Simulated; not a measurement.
## One crystal, many levels of theory: AlN (honeycomb monolayer)

What gap does each level of theory give for AlN (honeycomb monolayer), and in what time?

Calculated with an electronic-structure code; density functionals, hybrids and G0W0, plane waves, PAW.

### 1. Starting point

The cell holds 2 atoms: 1 Al and 1 N. Cell: a = 3.126 Å, b = 3.126 Å, c = 23.200 Å, α = 90.0°, β = 90.0°, γ = 120.0°. Vacuum lies along c.

The structure was relaxed with PBE. The runs that relaxed it are not among those shown. The Coulomb interaction is cut off across the vacuum.

The logs state that the PAW files were generated under PBE.

### 2. PBE on the 9×9×1 mesh

Levels along a band path and on the mesh show where this functional puts the band edges.

This step: DFT, PBE, plane waves, PAW; PAW set soft_1.

Input file input.yaml:

```yaml
crystal:
  lattice:
    - [3.1264613863, 0.0, 0.0]
    - [-1.5632306931, 2.7075949845, 0.0]
    - [0.0, 0.0, 23.2]
  atoms:
    - { symbol: Al, position: [0.3333333333, 0.6666666667, 0.5000000517] }
    - { symbol: "N", position: [0.6666666667, 0.3333333333, 0.4999999483] }
  periodic: [true, true, false]
kpoints:
  mp_grid: { grid: [9, 9, 1] }
  band_path:
    path:
      - [0, 0, 0]
      - [0.5, 0, 0]
      - [0.3333333333333, 0.3333333333333, 0]
      - [0, 0, 0]
    npoints: 10
hamiltonian:
  xc: pbe
  pseudopotentials: { kind: paw, paw: { folder: soft_1 } }
scf:
  occupations: { method: fermi_dirac, width: 0.02 }
  n_extra_bands: 4
output:
  eigenvalues: true
  write_density: true
  write_potential: true
  elf: true
  volumetric_format: npy
```

Started as:

```sh
> dft run input.yaml --threads 4 --pin off --max-ram 17510MiB --backend cpu --events-out ev --progress --plain --runs-dir out
```

Numbers of over 12 decimals in the logs are rounded to 6 here.

What it wrote:

```text
Warning: the atoms were moved onto the symmetric positions of the space group found under crystal.symmetry.tolerance 1.0e-5 (fractional; no operation is sought that the atoms, as they stand in a round, miss by more than twice it, and no atom is moved by as much as it), and the run uses the moved positions. Before a round's move an operation carried an atom to 2.40e-6 Å from where it should land, the largest such dist [...]
scf.n_extra_bands = 4 over 4 filled bands (N_el = 8.0): the run solves 8 bands
Engine: dft, aarch64-unknown-linux-gnu
Pseudopotentials: kind: paw
Pseudopotential: Al, paw, valence charge 3, recommended cutoff 420 eV (normal), soft_1/Al.paw
Pseudopotential: N, paw, valence charge 5, recommended cutoff 420 eV (normal), soft_1/N.paw
Functional definition: PBE
  parameter kappa = 0.804
  parameter beta = 0.066725
  exchange = pbe_x(kappa = kappa, mu = beta*pi^2/3)
  correlation = pbe_c(beta = beta)
Crystal: 2 atoms, lattice volume = 196.392 Å³
Basis set: ecut = 420 eV, 3809 PW (Γ)
Bands: 8, of which v1, the nominal top of the filled ones, is band 4 counted from 1 (3 counted from 0)
Symmetry: 12 space group operations
Space group: P-6m2 (ITA 187), of the structure as read, at distance tolerance 5.8e-5 Å
k-points: 12 of 81 (time reversal used)
Non-local potential: Al, projectors of the file, l = 0: 2, l = 1: 2, l = 2: 1
Non-local potential: N, projectors of the file, l = 0: 2, l = 1: 2, l = 2: 1
PAW form: soft (Blöchl's): semilocal exchange-correlation on the pseudo side does not see the compensation charge
PAW one-centre angular grid: Al, 110 points (default); XC on 64 Gauss nodes
PAW one-centre angular grid: N, 110 points (default); XC on 64 Gauss nodes
Initial density: superposition of atomic densities (neutral atoms: chi_scale 0, normalization atom)
Initial wavefunctions: pseudopotential atomic-orbital guess
Functional: x = pbe(κ = 0.804, μ = 0.219515), c = pbe(β = 0.066725)
SCF iter   1: F=—  HF=-927.118324 eV  |F-HF|=—  |Δ(HF+E_count)|=         —  Δρ=6.84e-2  dr2=1.28e1  ethr=3.10e-3  ⟨swp⟩=10.8  Hψ=1242  notcnv=0
preconditioner: auto → none  [insulator: Δε(μ)=6.060 eV  Ē_g=15.221 eV  σ=0.020 eV  W_gap=1.00  n_scr=10 (ndim 8)  ℏωp=7.5 eV  f_vac=0.744  D(μ)=0.00/eV (n_scr^D=0)  ε∞_Penn≈1.2]
SCF iter   2: F=—  HF=-924.210848 eV  |F-HF|=—  |Δ(HF+E_count)|=    2.91e0  Δρ=4.81e-2  dr2=3.52e0  ethr=3.10e-3  ⟨swp⟩=4.9  Hψ=443  notcnv=0
SCF iter   3: F=—  HF=-923.280641 eV  |F-HF|=—  |Δ(HF+E_count)|=   9.30e-1  Δρ=1.05e-2  dr2=1.63e-1  ethr=3.10e-3  ⟨swp⟩=3.6  Hψ=335  notcnv=0
SCF iter   4: F=—  HF=-923.250869 eV  |F-HF|=—  |Δ(HF+E_count)|=   2.98e-2  Δρ=3.08e-3  dr2=3.30e-2  ethr=2.04e-3  ⟨swp⟩=4.7  Hψ=304  notcnv=0
SCF iter   5: F=—  HF=-923.241698 eV  |F-HF|=—  |Δ(HF+E_count)|=   9.17e-3  Δρ=1.18e-3  dr2=4.88e-3  ethr=4.13e-4  ⟨swp⟩=3.4  Hψ=215  notcnv=0
SCF iter   6: F=—  HF=-923.240135 eV  |F-HF|=—  |Δ(HF+E_count)|=   1.56e-3  Δρ=1.52e-4  dr2=5.44e-5  ethr=6.10e-5  ⟨swp⟩=4.0  Hψ=222  notcnv=0
SCF iter   7: F=—  HF=-923.240104 eV  |F-HF|=—  |Δ(HF+E_count)|=   3.01e-5  Δρ=4.44e-5  dr2=7.10e-6  ethr=6.80e-7  ⟨swp⟩=2.5  Hψ=182  notcnv=0
SCF iter   8: F=-923.240102 eV  HF=-923.240102 eV  |F-HF|=3.98e-9  |Δ(HF+E_count)|=   1.97e-6  Δρ=3.94e-6  dr2=1.36e-8  ethr=1.25e-9  ⟨swp⟩=6.2  Hψ=877  notcnv=0
SCF 1 converged in 8 iterations: F = -923.240102 eV  dr2 = 1.36e-8
[...]
NSCF: frozen V_eff on 31 k-points
WARN: The output density's exchange-correlation potential varies sharply where the density is thin. Do not read a vacuum level from v_tot or v_xc, or from such a field of the output density. On a cell that repeats whose density bears no net charge and no dipole along the vacuum's axis use v_es (v_loc + v_h of the components); under efield.dipole_correction with no amplitude use v_es + v_field, which holds any externa [...]
SCF converged after 8 iterations
Free energy (F): -923.240102 eV
Harris-Foulkes:  -923.240102 eV  (|F-HF|=3.98e-9)
Internal energy: -923.240102 eV  (E = F + TS)
E sigma→0 (E₀):  -923.240102 eV
Fermi energy:    -3.858906 eV
--- Per-component energies (eV) ---
  E_band       = -80.289777
  E_kinetic    = 153.000333
  E_local      = -3797.040377  (includes V_loc(G=0)·N_el)
  E_nonlocal   = 45.117852
  E_hartree    = 1823.620327
  E_xc         = -97.289874
  E_vxc        = -104.497367  (∫ρ·V_xc dr)
  E_paw        = -597.888912  (= ΣΔE_a)
  E_vpaw       = -24.109474  (= ΣTr[D̂ρ^β])
  E_aug_tail   = 0.000868  (compensation charges beyond the density's cutoff)
  E_ewald      = 1547.239682
  E_smearing   = -0.000000  (= −TS)
  E_closure    = 0.000000  (closes the sum)
  Σ components = -923.240102   (vs F -923.240102, Δ=0.00e0)
--- Band table (eV; the first three rows and the last of 12) ---
  k-point 0: bands = ["-18.9887", "-7.5693", "-6.0321", "-6.0321", "-2.4131", "-0.4459 (-0.4517°)", "0.1763", "0.6965"]
  k-point 1: bands = ["-18.8580", "-7.4016", "-6.6742", "-6.1285", "-1.9774", "-0.2480 (-0.2524°)", "0.4627", "0.9128"]
  k-point 2: bands = ["-18.4993", "-7.9734", "-6.9275", "-6.3584", "-1.0666", "0.2435 (0.2424°)", "1.2497", "1.5189"]
  k-point 11: bands = ["-17.4203", "-9.1449", "-8.9152", "-5.3187", "0.7131", "2.7670", "2.9793", "3.8243"]
  ° read free of the cell's end (the report's vacuum.weakly_bound_levels)
```

Elapsed: 1.8 s, on 4 threads of Arm Neoverse V1, shared host; peak memory 0.4 GiB.

In the SCF lines HF is the Harris–Foulkes energy and dr2 the Hartree energy of the density residual, in eV; the loop may stop once dr2 is under the threshold and the program's other checks hold. Hψ counts applications of the Hamiltonian.

Numbers from this step:

```
filled bands                    : 4
gap                             : 2.906 eV
valence top at                  : K
conduction bottom at            : Γ
least direct gap                : 3.619 eV
cell height                     : 23.20 Å
thickness between outer atoms   : 1.78e-15 Å
ionisation potential (top face) : 5.319 eV
electron affinity (top face)    : 2.413 eV
```

Over mesh and path the gap is 2.906 eV, from k = (0.333, 0.333, 0.000) to k = Γ. The least direct gap found is 3.619 eV, at k = Γ. The program's warnings for this run: structure snapped to symmetry; xc potential rough in thin density.

### 3. r2SCAN on the 9×9×1 mesh

r2SCAN is a meta-GGA: it depends on the kinetic-energy density as well as on the density and its gradient.

This step: DFT, r2SCAN, plane waves, PAW; PAW set soft_1.

input.yaml, the sections that differ from step 2:

```yaml
kpoints:
  mp_grid: { grid: [9, 9, 1] }
  band_path:
    path: [[0.0, 0.0, 0.0], [0.5, 0.0, 0.0], [0.3333333333, 0.3333333333, 0.0]]
    npoints: 1
hamiltonian:
  xc: r2scan
  pseudopotentials: { kind: paw, paw: { folder: soft_1 } }
scf:
  occupations: { method: fixed }
  n_extra_bands: 4
# crystal, output: as in step 2
```

What it wrote:

```text
[...]
Crystal: 2 atoms, lattice volume = 196.392 Å³
Basis set: ecut = 500 eV, 4957 PW (Γ), exchange–correlation on 96×96×720 points (64 copies of the dense FFT grid, shifted against one another)
Bands: 8, of which v1, the nominal top of the filled ones, is band 4 counted from 1 (3 counted from 0)
Symmetry: 12 space group operations
[...]
k-points: 12 of 81 (time reversal used)
[...]
SCF iter   1: F=—  HF=-930.712467 eV  |F-HF|=—  |Δ(HF+E_count)|=         —  Δρ=6.54e-2  dr2=1.19e1  dr2_τ=9.57e-1  ethr=3.10e-3  ⟨swp⟩=6.5  Hψ=790  notcnv=0  defer=23
[...]
SCF iter   8: F=-927.299041 eV  HF=-927.299041 eV  |F-HF|=9.37e-10  |Δ(HF+E_count)|=   2.06e-8  Δρ=7.92e-7  dr2=2.07e-9  dr2_τ=3.17e-11  ethr=4.09e-10  ⟨swp⟩=2.8  Hψ=456  notcnv=0
SCF 1 converged in 8 iterations: F = -927.299041 eV  dr2 = 2.07e-9
[...]
NSCF: frozen V_eff on 3 k-points
[...]
SCF converged after 8 iterations
Free energy (F): -927.299041 eV
[...]
Internal energy: -927.299041 eV  (E = F + TS)
E sigma→0 (E₀):  -927.299041 eV
Fermi energy:    -5.543612 eV
[...]
--- Band table (eV; the first three rows and the last of 12) ---
[...]
° read free of the cell's end (the report's vacuum.weakly_bound_levels)
```

The job ended after 3.7 s (4 threads; peak memory 0.71 GiB; 13 s of CPU time).

Numbers from this step:

```
gap                             : 3.404 eV
valence top at                  : K
conduction bottom at            : Γ
least direct gap                : 4.120 eV
cell height                     : 23.20 Å
thickness between outer atoms   : 1.78e-15 Å
ionisation potential (top face) : 5.544 eV
electron affinity (top face)    : 2.140 eV
```

Over mesh and listed points the gap is 3.404 eV, from k = (0.333, 0.333, 0.000) to k = Γ. The least direct gap found is 4.120 eV, at k = Γ. r2SCAN against PBE: 3.404 − 2.906 = +0.498 eV. The runs also differ in plane-wave cutoff (420 eV and 500 eV), so how much of this comes from the functional alone is not known. The program's warnings for this run: structure snapped to symmetry; xc potential rough in thin density.

### 4. HSE06 on the 6×6×1 mesh

HSE06 mixes in a quarter of exact exchange at short range.

This step: DFT, HSE06, plane waves, PAW; PAW set soft_1.

input.yaml, as its differences from that of step 3:

```diff
@@ -10,3 +10,3 @@
 kpoints:
-  mp_grid: { grid: [9, 9, 1] }
+  mp_grid: { grid: [6, 6, 1] }
   band_path:
@@ -15,3 +15,3 @@
 hamiltonian:
-  xc: r2scan
+  xc: hse06
   pseudopotentials: { kind: paw, paw: { folder: soft_1 } }
@@ -20,7 +20,4 @@
   n_extra_bands: 4
+  convergence: { dr2_threshold: 1.0e-10 }
 output:
   eigenvalues: true
-  write_density: true
-  write_potential: true
-  elf: true
-  volumetric_format: npy
```

What it wrote:

```text
[...]
davidson cushion auto → on  (no smearing: the cushion is to keep the highest requested band from converging to the state above it; pin scf.eigensolver.cushion to override)
Crystal: 2 atoms, lattice volume = 196.392 Å³
Basis set: ecut = 420 eV, 3809 PW (Γ)
Bands: 8, of which v1, the nominal top of the filled ones, is band 4 counted from 1 (3 counted from 0)
Symmetry: 12 space group operations
[...]
Free energy (F): -923.593853 eV
Frozen-core exchange: fock
[...]
Internal energy: -923.593853 eV  (E = F + TS)
E sigma→0 (E₀):  -923.593853 eV
Fermi energy:    -6.054410 eV
[...]
--- Band table (eV; the first three rows and the last of 7) ---
[...]
the weakly bound empty levels are not read free of the cell's end (exact_exchange)
```

It took 14 s on 4 threads; peak memory 0.83 GiB; 52 s of CPU time.

Numbers from this step:

* gap: 4.018 eV
* valence top at: K
* conduction bottom at: Γ
* least direct gap: 4.827 eV
* ionisation potential (top face): 6.054 eV
* electron affinity (top face): 2.037 eV
* exact-exchange fraction: 0.25

Over mesh and listed points the gap is 4.018 eV, from k = (0.333, 0.333, 0.000) to k = Γ. The least direct gap found is 4.827 eV, at k = Γ. HSE06 against PBE: 4.018 − 2.906 = +1.112 eV. The runs also differ in mesh (9×9×1 and 6×6×1), so how much of this comes from the functional alone is not known. The program's warnings for this run: structure snapped to symmetry.

### 5. PBE0 on the 6×6×1 mesh

PBE0 mixes in a quarter of exact exchange at all distances.

This step: DFT, PBE0, plane waves, PAW; PAW set soft_1.

input.yaml, as its differences from that of step 4:

```diff
@@ -15,3 +15,3 @@
 hamiltonian:
-  xc: hse06
+  xc: pbe0
   pseudopotentials: { kind: paw, paw: { folder: soft_1 } }
@@ -20,4 +20,7 @@
   n_extra_bands: 4
-  convergence: { dr2_threshold: 1.0e-10 }
 output:
   eigenvalues: true
+  write_density: true
+  write_potential: true
+  elf: true
+  volumetric_format: npy
```

What it wrote:

```text
[...]
Crystal: 2 atoms, lattice volume = 196.392 Å³
Basis set: ecut = 420 eV, 3809 PW (Γ)
Bands: 8, of which v1, the nominal top of the filled ones, is band 4 counted from 1 (3 counted from 0)
Symmetry: 12 space group operations
[...]
k-points: 7 of 36 (time reversal used)
[...]
SCF 3 converged in 2 iterations: F = -923.824792 eV  dr2 = 1.12e-8
[...]
Free energy (F): -923.824792 eV
Frozen-core exchange: fock
[...]
Internal energy: -923.824792 eV  (E = F + TS)
E sigma→0 (E₀):  -923.824792 eV
Fermi energy:    -6.447023 eV
[...]
--- Band table (eV; the first three rows and the last of 7) ---
[...]
the weakly bound empty levels are not read free of the cell's end (exact_exchange)
```

The job ended after 15 s (4 threads; peak memory 0.81 GiB; 54 s of CPU time).

Numbers from this step:

```
gap                             : 4.744 eV
valence top at                  : K
conduction bottom at            : Γ
least direct gap                : 5.552 eV
ionisation potential (top face) : 6.447 eV
electron affinity (top face)    : 1.703 eV
exact-exchange fraction         : 0.25
```

Over mesh and listed points the gap is 4.744 eV, from k = (0.333, 0.333, 0.000) to k = Γ. The least direct gap found is 5.552 eV, at k = Γ. PBE0 against HSE06: 4.744 − 4.018 = +0.726 eV, with the same mesh, files and cutoff, and both edges at the same k points. The program's warnings for this run: structure snapped to symmetry; xc potential rough in thin density.

### 6. G0W0@PBE, 6×6×1 mesh, 380 empty bands, screening to 90 eV, PAW set soft_1 files

G0W0 replaces the xc potential by a self-energy built once from the orbitals of the start. Levels are corrected in the window of bands that the input names, at points of the mesh.

This step: G0W0 on PBE, plane waves, PAW; PAW set soft_1.

Input file input.yaml:

```yaml
crystal:
  lattice:
    - [3.1264613863, 0.0, 0.0]
    - [-1.5632306931, 2.7075949845, 0.0]
    - [0.0, 0.0, 23.2]
  atoms:
    - { symbol: Al, position: [0.3333333333, 0.6666666667, 0.5000000517] }
    - { symbol: "N", position: [0.6666666667, 0.3333333333, 0.4999999483] }
  periodic: [true, true, false]
kpoints:
  mp_grid: { grid: [6, 6, 1] }
hamiltonian:
  xc: pbe
  pseudopotentials: { kind: paw, paw: { folder: soft_1 } }
scf:
  occupations: { method: fixed }
  convergence: { dr2_threshold: 1.0e-10 }
gw:
  n_empty_bands: 380
  ecut_chi: 90.0
  qp_bands: [v2, c2]
  qp_kpoints: band_edges
  screening: { model: contour_deformation }
```

What it wrote:

```text
[...]
Crystal: 2 atoms, lattice volume = 196.392 Å³
Basis set: ecut = 420 eV, 3809 PW (Γ)
Bands: 8, of which v1, the nominal top of the filled ones, is band 4 counted from 1 (3 counted from 0)
Symmetry: 12 space group operations
[...]
k-points: 7 of 36 (time reversal used)
[...]
1     6     -0.0202    -2.2548    -1.3384    -4.2994  0.8884     0.6918     0.6860  root
[...]
6     3     -8.9134   -20.3371     3.6420   -15.0780  0.7356   -10.6189   -10.5304  root
     6     4     -5.3169   -19.5490     2.5252   -15.6268  0.7658    -6.7514    -6.7138  root
     6     5      0.7140    -3.9205    -3.2701    -8.3349  0.8164     1.8821     1.8582  root
     6     6      2.7682    -5.2379    -3.7217   -10.2378  0.7666     4.1065     4.0465  root
[key lines of the parts left out:]
SCF converged after 10 iterations
Free energy (F): -923.239321 eV
Fermi energy:    -5.316924 eV
```

Elapsed: 91 s, on 4 threads; peak memory 2.5 GiB; 5.8 min of CPU time.

Numbers from this step:

```
bands summed                                    : 384
plane waves in the screening matrix             : 413
G0W0 gap over the corrected points              : 5.309 eV
k of the valence top                            : 0.3333, 0.3333, 0
k of the conduction bottom                      : 0, 0, 0
starting gap on the mesh                        : 2.905 eV
Z at the valence top                            : 0.7658
Z at the conduction bottom                      : 0.8520
least direct G0W0 gap over the corrected points : 5.954 eV
```

Over all 7 irreducible mesh points the G0W0 gap is 5.309 eV, from k = (0.333, 0.333, 0.000) to k = Γ. The PBE gap of this run on the mesh is 2.905 eV. The two states that bound the G0W0 gap lie that far apart at the start, so the correction of the gap is 5.309 − 2.905 = +2.404 eV. The program's warnings for this run: structure snapped to symmetry.

(Part 1 of 2 ends here.)

[Paths, hosts, dates, memory and timing lines, banners, echoed tables and standing remarks are left out of the program output.]

[Logs are printed without paths, hosts, clocks, repeated set-up lines and the standing remarks that a program may print on its own settings, such as how far it seeks lower states.]

[Runs of the session that timed out or met a known fault of the program may be left out.]

[Cells called generated may have been cut or substituted from an entry of the Crystallography Open Database or the Materials Project.]

[Hosts, paths, dates, database ids (printed as entryN), source tags and the programs' standing remarks are cut or masked in the printed files.]
